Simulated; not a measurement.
# Dielectric response of SrCl2 (110) films

Aim: the electronic and static ε of fluorite SrCl2 (110) from films of several thicknesses in a field.

Method: plane-wave DFT, PBE, built-in PAW, in the first sound run; inputs show where later runs differ.

### 1. The structure

The cell holds 12 atoms: 4 Sr and 8 Cl. Its edges and angles: a = 4.936 Å, b = 6.980 Å, c = 25.403 Å, α = 90.0°, β = 90.0°, γ = 90.0°. It derives from SrCl2 (fluorite SrCl2). Vacuum lies along c.

### 2. Relaxing the slab, 12 atoms, units 4

The structure is relaxed first, because levels and dipoles at a surface follow the positions of the outer atoms.

The input, input.yaml:

```yaml
crystal:
  lattice:
    - [4.93560533, 0.0, 0.0]
    - [0.0, 6.98, 0.0]
    - [0.0, 0.0, 25.403407999]
  atoms:
    - { symbol: Sr, position: [0.5, 0.5, 0.3542831734] }
    - { symbol: Cl, position: [0.0, 0.75, 0.3542831734] }
    - { symbol: Cl, position: [0.0, 0.25, 0.3542831734] }
    - { symbol: Sr, position: [0.0, 0.0, 0.4514277245] }
    - { symbol: Cl, position: [0.5, 0.25, 0.4514277245] }
    - { symbol: Cl, position: [0.5, 0.75, 0.4514277245] }
    - { symbol: Sr, position: [0.5, 0.5, 0.5485722755] }
    - { symbol: Cl, position: [0.0, 0.75, 0.5485722755] }
    - { symbol: Cl, position: [0.0, 0.25, 0.5485722755] }
    - { symbol: Sr, position: [0.0, 0.0, 0.6457168266] }
    - { symbol: Cl, position: [0.5, 0.25, 0.6457168266] }
    - { symbol: Cl, position: [0.5, 0.75, 0.6457168266] }
kpoints:
  mp_grid: { grid: [6, 4, 1] }
hamiltonian:
  xc: pbe
scf:
  occupations: { method: fixed }
  convergence: { dr2_threshold: 1.0e-09 }
efield:
  axis: 3
  dipole_correction: true
  ramp_position: 0.97
  ramp_width: 0.06
relax:
  f_tol: 0.003
  max_steps: 100
output:
  eigenvalues: true
  write_potential: true
  write_density: true
  volumetric_format: npy
```

Launch:

```console
$ dft run input.yaml --threads 4 --pin off --max-ram 12288MiB --backend cpu --events-out ev --progress --plain --runs-dir out
```

Numbers of over 12 decimals in the logs are rounded to 6 here.

The log of the run:

```text
Engine: dft, aarch64-unknown-linux-gnu
Pseudopotentials: kind: paw
Pseudopotential: Sr, paw, valence charge 10, recommended cutoff 420 eV (normal), Sr.paw
Pseudopotential: Cl, paw, valence charge 7, recommended cutoff 420 eV (normal), Cl.paw
Functional definition: PBE
  parameter kappa = 0.804
  parameter beta = 0.066725
  exchange = pbe_x(kappa = kappa, mu = beta*pi^2/3)
  correlation = pbe_c(beta = beta)
Crystal: 12 atoms, lattice volume = 875.161 Å³
Basis set: ecut = 420 eV, 17163 PW (Γ), exchange–correlation on 72×96×360 points (8 copies of the dense FFT grid, shifted against one another)
Bands: 60, of which v1, the nominal top of the filled ones, is band 48 counted from 1 (47 counted from 0)
Symmetry: 4 space group operations
k-points: 12 of 24
Non-local potential: Sr, projectors of the file, l = 0: 3, l = 1: 2, l = 2: 2
Non-local potential: Cl, projectors of the file, l = 0: 2, l = 1: 2, l = 2: 2
PAW form: soft (Blöchl's): semilocal exchange-correlation on the pseudo side does not see the compensation charge
PAW one-centre angular grid: Sr, 110 points (default); XC on 64 Gauss nodes
PAW one-centre angular grid: Cl, 110 points (default); XC on 64 Gauss nodes
Initial density: superposition of atomic densities (neutral atoms: chi_scale 0, normalization atom), corrected by the library's trained network
Initial wavefunctions: pseudopotential atomic-orbital guess
Functional: x = pbe(κ = 0.804, μ = 0.219515), c = pbe(β = 0.066725)
SCF iter   1: F=—  HF=-22841.479421 eV  |F-HF|=—  |Δ(HF+E_count)|=         —  Δρ=4.06e-4  dr2=2.24e-3  ethr=1.77e-3  p=0.000 e·Å  D=5.44e-15 V/Å  ΔV_dip=-0.00 eV  dr2_dipole=1.04e-11  V_vac-E_F(+/−)=5.48/5.48 eV  ⟨swp⟩=6.4  Hψ=3438  notcnv=0  defer=119
efield: sawtooth ramp at fractional position 0.9700 (set: `efield.ramp_position`, or a place that a band, a saddle search or an elastic batch's reference lends), width 0.0600; the density the first Hamiltonian is built on has a dipole p = 0.000 e·Å; the dipole correction subtracts the counter field D = 5.44e-15 V/Å, which shifts the + side's vacuum level by -0.00 eV against the − side's; the planar-averaged density in the ramp window peaks in size at 4.4e-7 e/Å³
preconditioner: auto → Resta (q_TF=auto, 1.888 Å⁻¹)  ε∞=1.8  [insulator: Δε(μ)=4.123 eV  Ē_g=13.407 eV  n_scr=108 (ndim 8)  ℏωp=11.8 eV  f_vac=0.588  ε∞_Penn≈1.8  vacuum switching on, ρ_ref=1.3e-2 e/Å³]
SCF iter   2: F=—  HF=-22841.478826 eV  |F-HF|=—  |Δ(HF+E_count)|=   5.96e-4  Δρ=2.17e-4  dr2=4.04e-4  ethr=2.34e-6  p=-0.000 e·Å  D=-4.13e-7 V/Å  ΔV_dip=0.00 eV  dr2_dipole=6.98e-12  V_vac-E_F(+/−)=5.47/5.47 eV  ⟨swp⟩=4.5  Hψ=2018  notcnv=0  defer=120
density mixer auto → msr1: gapped (density of states about μ 0.00 of a free-electron gas's, 108 screened modes)
SCF iter   3: F=—  HF=-22841.479367 eV  |F-HF|=—  |Δ(HF+E_count)|=   5.41e-4  Δρ=6.75e-5  dr2=4.94e-5  ethr=4.20e-7  p=0.000 e·Å  D=2.64e-7 V/Å  ΔV_dip=-0.00 eV  dr2_dipole=5.71e-13  V_vac-E_F(+/−)=5.47/5.47 eV  ⟨swp⟩=2.5  Hψ=1210  notcnv=0  defer=120
SCF iter   4: F=—  HF=-22841.479495 eV  |F-HF|=—  |Δ(HF+E_count)|=   1.28e-4  Δρ=1.81e-5  dr2=3.57e-6  ethr=5.15e-8  p=0.000 e·Å  D=1.38e-7 V/Å  ΔV_dip=-0.00 eV  dr2_dipole=6.23e-13  V_vac-E_F(+/−)=5.46/5.46 eV  ⟨swp⟩=2.8  Hψ=1218  notcnv=0  defer=120
SCF iter   5: F=—  HF=-22841.479680 eV  |F-HF|=—  |Δ(HF+E_count)|=   1.85e-4  Δρ=6.10e-6  dr2=3.67e-7  ethr=3.72e-9  p=-0.000 e·Å  D=-7.01e-8 V/Å  ΔV_dip=0.00 eV  dr2_dipole=8.53e-14  V_vac-E_F(+/−)=5.46/5.46 eV  ⟨swp⟩=2.0  Hψ=1032  notcnv=0  defer=120
SCF iter   6: F=—  HF=-22841.479680 eV  |F-HF|=—  |Δ(HF+E_count)|=   4.09e-7  Δρ=1.55e-6  dr2=1.84e-8  ethr=3.82e-10  p=0.000 e·Å  D=1.63e-8 V/Å  ΔV_dip=-0.00 eV  dr2_dipole=9.00e-15  V_vac-E_F(+/−)=5.46/5.46 eV  ⟨swp⟩=2.0  Hψ=1176  notcnv=0  defer=120
SCF iter   7: F=—  HF=-22841.479680 eV  |F-HF|=—  |Δ(HF+E_count)|=   1.28e-7  Δρ=3.58e-7  dr2=1.69e-9  ethr=1.91e-11  p=-0.000 e·Å  D=-8.38e-9 V/Å  ΔV_dip=0.00 eV  dr2_dipole=2.34e-15  V_vac-E_F(+/−)=5.46/5.46 eV  ⟨swp⟩=2.2  Hψ=1224  notcnv=0  defer=120
iter 8 did not close the SCF: its close was put off until two iterations running show no level that it waits for move by more than its bar (scf_convergence_deferred on its scf_iter line)
SCF iter   8: F=-22841.479680 eV  HF=-22841.479680 eV  |F-HF|=1.67e-10  |Δ(HF+E_count)|=   2.88e-9  Δρ=1.01e-7  dr2=8.08e-11  ethr=1.04e-12  p=0.000 e·Å  D=2.62e-9 V/Å  ΔV_dip=-0.00 eV  dr2_dipole=1.08e-16  V_vac-E_F(+/−)=5.46/5.46 eV  ⟨swp⟩=30.0  Hψ=7820  notcnv=0
iter 9 did not close the SCF: its close was put off until two iterations running show no level that it waits for move by more than its bar (scf_convergence_deferred on its scf_iter line)
SCF iter   9: F=-22841.479680 eV  HF=-22841.479680 eV  |F-HF|=2.91e-11  |Δ(HF+E_count)|=  1.96e-10  Δρ=2.37e-8  dr2=5.92e-12  ethr=1.00e-12  p=-0.000 e·Å  D=-4.12e-10 V/Å  ΔV_dip=0.00 eV  dr2_dipole=2.72e-18  V_vac-E_F(+/−)=5.46/5.46 eV  ⟨swp⟩=7.1  Hψ=4104  notcnv=0
SCF iter  10: F=-22841.479680 eV  HF=-22841.479680 eV  |F-HF|=2.55e-11  |Δ(HF+E_count)|=  1.46e-11  Δρ=5.25e-9  dr2=1.98e-13  ethr=1.00e-12  p=-0.000 e·Å  D=-2.32e-10 V/Å  ΔV_dip=0.00 eV  dr2_dipole=1.23e-18  V_vac-E_F(+/−)=5.46/5.46 eV  ⟨swp⟩=5.0  Hψ=3487  notcnv=0
SCF 1 converged in 10 iterations: F = -22841.479680 eV  dr2 = 1.98e-13
  greatest PAW one-centre occupation: 0.986 electrons in one spin orbital (limit 2), on the Sr atom at site 6 (counted from 0), in its partial waves of l = 0
relax step   1: F+E_penalty+E_count = -22841.47968018 eV  Δ(F+E_penalty+E_count) = +0.000e0 eV  max|allowed force component| = 9.006e-1 eV/Å  Δτ_max = 0.0000 Å  (10 SCF iters, accepted)
Initial density: handed on by an earlier stage of this run
Initial wavefunctions: those handed on with the density
iter 1 solved again at ethr=2.95e-4 eV; its pass at ethr=3.10e-3 eV (dr2=2.83e-1 eV) is discarded
SCF iter   1: F=—  HF=-22841.833962 eV  |F-HF|=—  |Δ(HF+E_count)|=         —  Δρ=2.77e-3  dr2=3.08e-1  ethr=2.95e-4  p=-0.000 e·Å  D=-2.32e-10 V/Å  ΔV_dip=0.00 eV  dr2_dipole=3.53e-11  V_vac-E_F(+/−)=5.48/5.48 eV  ⟨swp⟩=1.7  Hψ=3094  notcnv=0  defer=96
[...]
SCF iter   8: F=-22841.840021 eV  HF=-22841.840021 eV  |F-HF|=5.31e-10  |Δ(HF+E_count)|=   9.50e-9  Δρ=2.56e-7  dr2=4.21e-10  ethr=1.04e-12  p=-0.000 e·Å  D=-1.64e-9 V/Å  ΔV_dip=0.00 eV  dr2_dipole=1.38e-15  V_vac-E_F(+/−)=6.20/6.20 eV  ⟨swp⟩=20.4  Hψ=6741  notcnv=0
SCF 3 converged in 8 iterations: F = -22841.840021 eV  dr2 = 4.21e-10
  greatest PAW one-centre occupation: 0.986 electrons in one spin orbital (limit 2), on the Sr atom at site 3 (counted from 0), in its partial waves of l = 0
relax step   3: F+E_penalty+E_count = -22841.84002127 eV  Δ(F+E_penalty+E_count) = -5.947e-2 eV  max|allowed force component| = 1.931e-1 eV/Å  Δτ_max = 0.0908 Å  (8 SCF iters, accepted)
[...]
relax step   4: F+E_penalty+E_count = -22841.85575649 eV  Δ(F+E_penalty+E_count) = -1.574e-2 eV  max|allowed force component| = 5.013e-2 eV/Å  Δτ_max = 0.0865 Å  (8 SCF iters, accepted)
SCF iter   1: F=—  HF=-22841.856456 eV  |F-HF|=—  |Δ(HF+E_count)|=         —  Δρ=3.18e-4  dr2=1.27e-3  ethr=1.17e-5  p=-0.000 e·Å  D=-3.92e-9 V/Å  ΔV_dip=0.00 eV  dr2_dipole=2.18e-14  V_vac-E_F(+/−)=6.26/6.26 eV  ⟨swp⟩=6.0  Hψ=1770  notcnv=0  defer=120
efield: sawtooth ramp at fractional position 0.9700 (set: `efield.ramp_position`, or a place that a band, a saddle search or an elastic batch's reference lends), width 0.0600; the density the first Hamiltonian is built on has a dipole p = -0.000 e·Å; the dipole correction subtracts the counter field D = -3.92e-9 V/Å, which shifts the + side's vacuum level by +0.00 eV against the − side's; the planar-averaged density in the ramp window peaks in size at 2.6e-7 e/Å³
preconditioner: auto → Resta (q_TF=auto, 1.888 Å⁻¹)  ε∞=1.8  [insulator: Δε(μ)=4.606 eV  Ē_g=13.415 eV  n_scr=108 (ndim 8)  ℏωp=11.8 eV  f_vac=0.586  ε∞_Penn≈1.8  vacuum switching on, ρ_ref=1.3e-2 e/Å³]
SCF iter   2: F=—  HF=-22841.856662 eV  |F-HF|=—  |Δ(HF+E_count)|=   2.06e-4  Δρ=1.47e-4  dr2=1.60e-4  ethr=1.32e-6  p=-0.000 e·Å  D=-3.40e-8 V/Å  ΔV_dip=0.00 eV  dr2_dipole=1.93e-15  V_vac-E_F(+/−)=6.26/6.26 eV  ⟨swp⟩=4.1  Hψ=1323  notcnv=0  defer=120  κ⁻¹=1.0e0(r=1)
density mixer auto → broyden: gapped, where msr1 would fit the directions that read negative (density of states about μ 0.00 of a free-electron gas's, 108 screened modes)
SCF iter   3: F=—  HF=-22841.856754 eV  |F-HF|=—  |Δ(HF+E_count)|=   9.24e-5  Δρ=6.75e-5  dr2=3.86e-5  ethr=1.67e-7  p=-0.000 e·Å  D=-2.95e-8 V/Å  ΔV_dip=0.00 eV  dr2_dipole=6.71e-14  V_vac-E_F(+/−)=6.27/6.27 eV  ⟨swp⟩=3.6  Hψ=1025  notcnv=0  defer=120  κ⁻¹=5.4e-2(r=2)
SCF iter   4: F=—  HF=-22841.856764 eV  |F-HF|=—  |Δ(HF+E_count)|=   9.34e-6  Δρ=1.04e-5  dr2=7.20e-7  ethr=4.02e-8  p=0.000 e·Å  D=6.69e-8 V/Å  ΔV_dip=-0.00 eV  dr2_dipole=4.02e-14  V_vac-E_F(+/−)=6.28/6.28 eV  ⟨swp⟩=2.8  Hψ=966  notcnv=0  defer=118  κ⁻¹=2.5e-3(r=3)
SCF iter   5: F=—  HF=-22841.856958 eV  |F-HF|=—  |Δ(HF+E_count)|=   1.94e-4  Δρ=4.45e-6  dr2=9.45e-8  ethr=7.50e-10  p=0.000 e·Å  D=1.83e-8 V/Å  ΔV_dip=-0.00 eV  dr2_dipole=1.28e-18  V_vac-E_F(+/−)=6.28/6.28 eV  ⟨swp⟩=2.3  Hψ=1240  notcnv=0  defer=114  κ⁻¹=1.4e-4(r=4)
SCF iter   6: F=—  HF=-22841.856958 eV  |F-HF|=—  |Δ(HF+E_count)|=   8.49e-8  Δρ=7.84e-7  dr2=4.26e-9  ethr=9.84e-11  p=0.000 e·Å  D=1.42e-8 V/Å  ΔV_dip=-0.00 eV  dr2_dipole=3.01e-15  V_vac-E_F(+/−)=6.28/6.28 eV  ⟨swp⟩=2.0  Hψ=1145  notcnv=0  defer=114  κ⁻¹=1.8e-5(r=5)
SCF iter   7: F=-22841.856958 eV  HF=-22841.856958 eV  |F-HF|=8.00e-10  |Δ(HF+E_count)|=   4.67e-9  Δρ=2.76e-7  dr2=5.99e-10  ethr=1.04e-12  p=0.000 e·Å  D=1.32e-9 V/Å  ΔV_dip=-0.00 eV  dr2_dipole=1.95e-15  V_vac-E_F(+/−)=6.28/6.28 eV  ⟨swp⟩=19.3  Hψ=6073  notcnv=0
SCF 5 converged in 7 iterations: F = -22841.856958 eV  dr2 = 5.99e-10
relax step   5: F+E_penalty+E_count = -22841.85695760 eV  Δ(F+E_penalty+E_count) = -1.201e-3 eV  max|allowed force component| = 2.878e-3 eV/Å  Δτ_max = 0.0205 Å  (7 SCF iters, accepted)
WARN: The output density's exchange-correlation potential varies sharply where the density is thin. Do not read a vacuum level from v_tot or v_xc, or from such a field of the output density. On a cell that repeats whose density bears no net charge and no dipole along the vacuum's axis use v_es (v_loc + v_h of the components); under efield.dipole_correction with no amplitude use v_es + v_field, which holds any externa [...]
SCF converged after 7 iterations
Stability not checked: this state was not tested for a lower state beside it, because the mixer in use, unlike msr1, does not test its closes by its own steps (another_mixer; see scf.mixing.algorithm and scf.lower_state_search)
Free energy (F): -22841.856958 eV
Harris-Foulkes:  -22841.856958 eV  (|F-HF|=8.00e-10)
Internal energy: -22841.856958 eV  (E = F + TS)
E sigma→0 (E₀):  -22841.856958 eV
Fermi energy:    -2.495493 eV
Dipole field:    D = 0.000000 V/Å  (p = 0.000000 e·Å, saw-weighted, corrected)
Work function:   Φ+ = 6.2757 eV   Φ− = 6.2757 eV
Levels:          The Fermi level and band energies are counted from a zero that moves with the ramp; work functions are not
--- Per-component energies (eV) ---
  E_band       = -1155.989328
  E_kinetic    = 2268.899732
  E_local      = -43719.799199  (includes V_loc(G=0)·N_el)
  E_nonlocal   = 1034.740573
  E_hartree    = 20513.354118
  E_xc         = -1553.748949
  E_vxc        = -1628.557757  (∫ρ·V_xc dr)
  E_paw        = -16053.241574  (= ΣΔE_a)
  E_vpaw       = -137.979670  (= ΣTr[D̂ρ^β])
  E_aug_tail   = 0.000715  (compensation charges beyond the density's cutoff)
  E_efield     = 0.000000  (sawtooth field / dipole correction)
  E_vefield    = 0.000000  (∫n·V_field dr)
  E_ewald      = 14667.937627
  E_smearing   = -0.000000  (= −TS)
  E_closure    = 0.000000  (closes the sum)
  Σ components = -22841.856958   (vs F -22841.856958, Δ=0.00e0)
--- Forces (eV/Å), atoms counted from 1 ---
  atom   1  Sr     0.00000000     0.00000000     0.00287761
  atom   2  Cl     0.00000000    -0.00002711     0.00233476
  atom   3  Cl     0.00000000     0.00002711     0.00233476
  atom   4  Sr     0.00000000     0.00000000    -0.00066238
  atom   5  Cl     0.00000000     0.00216257    -0.00252993
  atom   6  Cl     0.00000000    -0.00216257    -0.00252993
  atom   7  Sr     0.00000000     0.00000000     0.00066231
  atom   8  Cl     0.00000000     0.00216260     0.00252997
  atom   9  Cl     0.00000000    -0.00216260     0.00252997
  atom  10  Sr     0.00000000     0.00000000    -0.00287769
  atom  11  Cl     0.00000000    -0.00002713    -0.00233475
  atom  12  Cl     0.00000000     0.00002713    -0.00233475
  max |Σ_I F_I| component: 5.98e-8 eV/Å
--- Band table (eV; the first three rows and the last of 12) ---
  k-point 0: bands = [... 44 lower, -3.1924, -3.1176, -2.5026, -2.4955, 2.0912, 2.4286, 2.8423, 3.2366, ... 8 higher]
  k-point 1: bands = [... 44 lower, -3.3057, -3.2281, -2.8430, -2.8428, 2.3736, 2.5925, 3.0110, 3.3245, ... 8 higher]
  k-point 2: bands = [... 44 lower, -3.3688, -3.3688, -3.2423, -3.2423, 2.7915, 2.7915, 3.3015, 3.3015, ... 8 higher]
  k-point 11: bands = [... 44 lower, -3.1944, -3.1944, -3.1826, -3.1826, 3.2822, 3.2822, 3.3891, 3.3891, ... 8 higher]
--- Relaxed structure (5 steps of the walk, 5 accepted, 0 SCFs on fresh bases) ---
  F+E_penalty+E_count = -22841.85695760 eV   max|allowed force component| = 2.878e-3 eV/Å
  atoms:
    - { symbol: Sr, position: [0.500000, 0.5, 0.363135] }
    - { symbol: Cl, position: [0, 0.742776, 0.348041] }
    - { symbol: Cl, position: [0, 0.257224, 0.348041] }
    - { symbol: Sr, position: [0.0, 0.0, 0.441808] }
    - { symbol: Cl, position: [0.500000, 0.247795, 0.452833] }
    - { symbol: Cl, position: [0.500000, 0.752205, 0.452833] }
    - { symbol: Sr, position: [0.500000, 0.5, 0.558192] }
    - { symbol: Cl, position: [0, 0.747795, 0.547167] }
    - { symbol: Cl, position: [0, 0.252205, 0.547167] }
    - { symbol: Sr, position: [0.0, 0.0, 0.636865] }
    - { symbol: Cl, position: [0.500000, 0.242776, 0.651959] }
    - { symbol: Cl, position: [0.500000, 0.757224, 0.651959] }
```

The job ended after 100 s (4 threads of Arm Neoverse V1, shared host; peak memory 1.6 GiB; 6.5 min of CPU time).

Step by step:

| step | energy less that of the first step (eV) | largest force component (eV/Å) |
| --- | --- | --- |
| 1 | 0.0000 | 0.9006 |
| 2 | -0.3009 | 0.3944 |
| 3 | -0.3603 | 0.1931 |
| 4 | -0.3761 | 0.0501 |
| 5 | -0.3773 | 0.0029 |

The run keeps the 4 symmetry operations that it works with, so distortions that break them were not tested.

The atoms that moved most (Å):

| atom | dx | dy | dz | length |
| --- | --- | --- | --- | --- |
| Sr7 | 0.000 | 0.000 | 0.244 | 0.244 |
| Sr4 | 0.000 | 0.000 | -0.244 | 0.244 |
| Sr1 | 0.000 | 0.000 | 0.225 | 0.225 |
| Sr10 | 0.000 | 0.000 | -0.225 | 0.225 |
| Cl11 | 0.000 | -0.050 | 0.159 | 0.166 |
| Cl12 | 0.000 | 0.050 | 0.159 | 0.166 |
| Cl2 | 0.000 | -0.050 | -0.159 | 0.166 |
| Cl3 | 0.000 | 0.050 | -0.159 | 0.166 |

Numbers from this step:

```
gap on the k-mesh             : 4.587 eV
dipole along the normal       : 1.44e-7 e·Å
ionisation energy, upper face : 6.276 eV
electron affinity, upper face : 1.689 eV
```

Running mean over 2.468 Å of the planar mean; the ramp of the sawtooth is left out. Table of electron's electrostatic potential energy less the highest filled level by z:

| z (Å) | electron's electrostatic potential energy less the highest filled level (eV) |
| --- | --- |
| 3.0 | 6.28 |
| 3.5 | 6.28 |
| 4.0 | 6.28 |
| 4.5 | 6.28 |
| 5.0 | 6.27 |
| 5.5 | 6.27 |
| 6.0 | 6.25 |
| 6.5 | 6.16 |
| 7.0 | 5.70 |
| 7.5 | 4.15 |
| 8.0 | 1.59 |
| 8.5 | -0.338 |
| 9.0 | -1.11 |
| 9.5 | -1.55 |
| 10.0 | -2.12 |
| 10.5 | -2.17 |
| 11.0 | -1.73 |
| 11.5 | -1.37 |
| 12.0 | -0.903 |
| 12.5 | -0.209 |
| 13.0 | -0.316 |
| 13.5 | -1.01 |
| 14.0 | -1.44 |
| 14.5 | -1.81 |
| 15.0 | -2.24 |
| 15.5 | -2.01 |
| 16.0 | -1.47 |
| 16.5 | -1.00 |
| 17.0 | -0.0764 |
| 17.5 | 2.09 |
| 18.0 | 4.55 |
| 18.5 | 5.86 |
| 19.0 | 6.19 |
| 19.5 | 6.26 |
| 20.0 | 6.27 |
| 20.5 | 6.27 |
| 21.0 | 6.28 |
| 21.5 | 6.28 |
| 22.0 | 6.28 |

The relaxation took 5 steps and lowered the energy by 0.38 eV; the largest force on the free atoms ends at 0.0029 eV/Å.

The gap is 4.59 eV, with the valence edge 6.28 eV and the conduction edge 1.69 eV under the upper vacuum level.

### 3. Single point, 12 atoms, units 4, field 0.1 V/Å

A sawtooth potential applies the field, turning back in the middle of the vacuum. With the dipole correction the typed value is the field outside the slab. The induced dipole is small, so the SCF threshold is tight.

The input, input.yaml:

```yaml
crystal:
  lattice:
    - [4.93560533, 0.0, 0.0]
    - [0.0, 6.98, 0.0]
    - [0.0, 0.0, 25.403407999]
  atoms:
    - { symbol: Sr, position: [0.5, 0.5, 0.3631354854] }
    - { symbol: Cl, position: [0.0, 0.7427761266, 0.3480411573] }
    - { symbol: Cl, position: [0.0, 0.2572238734, 0.3480411573] }
    - { symbol: Sr, position: [0.0, 0.0, 0.4418076908] }
    - { symbol: Cl, position: [0.5, 0.2477950584, 0.4528329304] }
    - { symbol: Cl, position: [0.5, 0.7522049416, 0.4528329304] }
    - { symbol: Sr, position: [0.5, 0.5, 0.5581923102] }
    - { symbol: Cl, position: [0.0, 0.7477950583, 0.5471670689] }
    - { symbol: Cl, position: [0.0, 0.2522049417, 0.5471670689] }
    - { symbol: Sr, position: [0.0, 0.0, 0.6368645151] }
    - { symbol: Cl, position: [0.5, 0.2427761266, 0.6519588428] }
    - { symbol: Cl, position: [0.5, 0.7572238734, 0.6519588428] }
kpoints:
  mp_grid: { grid: [6, 4, 1] }
hamiltonian:
  xc: pbe
scf:
  occupations: { method: fixed }
  convergence: { dr2_threshold: 1.0e-10 }
efield:
  axis: 3
  dipole_correction: true
  ramp_position: 0.97
  ramp_width: 0.06
  amplitude: 0.1
output:
  write_potential: true
  write_density: true
  volumetric_format: npy
```

The log of the run:

```text
[...]
Crystal: 12 atoms, lattice volume = 875.161 Å³
Basis set: ecut = 420 eV, 17163 PW (Γ)
Bands: 60, of which v1, the nominal top of the filled ones, is band 48 counted from 1 (47 counted from 0)
Symmetry: 4 space group operations
k-points: 12 of 24
[...]
SCF iter   1: F=—  HF=-22843.711993 eV  |F-HF|=—  |Δ(HF+E_count)|=         —  Δρ=1.82e-2  dr2=6.65e0  ethr=3.10e-3  p=0.190 e·Å  D=3.93e-2 V/Å  ΔV_dip=-1.00 eV  dr2_dipole=2.77e-3  V_vac-E_F(+/−)=9.68/8.36 eV  ⟨swp⟩=7.8  Hψ=3151  notcnv=0  defer=108
[...]
SCF iter  11: F=-22841.863642 eV  HF=-22841.863642 eV  |F-HF|=1.06e-10  |Δ(HF+E_count)|=  7.20e-10  Δρ=8.83e-8  dr2=3.16e-11  ethr=1.00e-12  p=0.130 e·Å  D=2.70e-2 V/Å  ΔV_dip=-0.68 eV  dr2_dipole=1.10e-13  V_vac-E_F(+/−)=6.93/5.30 eV  ⟨swp⟩=26.8  Hψ=5524  notcnv=0
SCF 1 converged in 11 iterations: F = -22841.863642 eV  dr2 = 3.16e-11
[...]
SCF converged after 11 iterations
[...]
Free energy (F): -22841.863642 eV
[...]
Internal energy: -22841.863642 eV  (E = F + TS)
E sigma→0 (E₀):  -22841.863642 eV
Fermi energy:    -2.368224 eV
Dipole field:    D = 0.026963 V/Å  (p = 0.130403 e·Å, saw-weighted, corrected)
Work function:   not extracted (applied field tilts the vacuum); planar V_es + V_field profile in the machine report
[...]
--- Band table (eV; the first three rows and the last of 12) ---
  k-point 0: bands = [... 44 lower, -3.1360, -3.0977, -2.6304, -2.3682, 2.0083, 2.4852, 2.8172, 3.2087, ... 8 higher]
  k-point 1: bands = [... 44 lower, -3.3243, -3.1647, -2.9733, -2.7122, 2.2561, 2.6862, 2.9847, 3.2828, ... 8 higher]
  k-point 2: bands = [... 44 lower, -3.3312, -3.2800, -3.2750, -3.1386, 2.5805, 2.9790, 3.1769, 3.2763, ... 8 higher]
  k-point 11: bands = [... 44 lower, -3.2554, -3.2372, -3.1163, -3.0815, 3.0929, 3.3599, 3.3733, 3.4657, ... 8 higher]
```

It took 24 s on 4 threads; peak memory 1.6 GiB.

This step gave:

```yaml
gap_on_the_k_mesh: 4.376 eV
dipole_along_the_normal: 0.1304 e·Å
```

The dipole is 0.130 e·Å, and the gap on the mesh 4.376 eV.

(Continued in part 2 of 5.)

[Logs are printed without paths, hosts, clocks, repeated set-up lines and the standing remarks that a program may print on its own settings, such as how far it seeks lower states.]

[Hosts, paths, dates, database ids (printed as entryN), source tags and the programs' standing remarks are cut or masked in the printed files.]

[Maps of the electrostatic potential energy from the program leave out the sawtooth potential of an applied field or a dipole correction, so their vacuum need not be flat; planar profiles and work functions include it.]
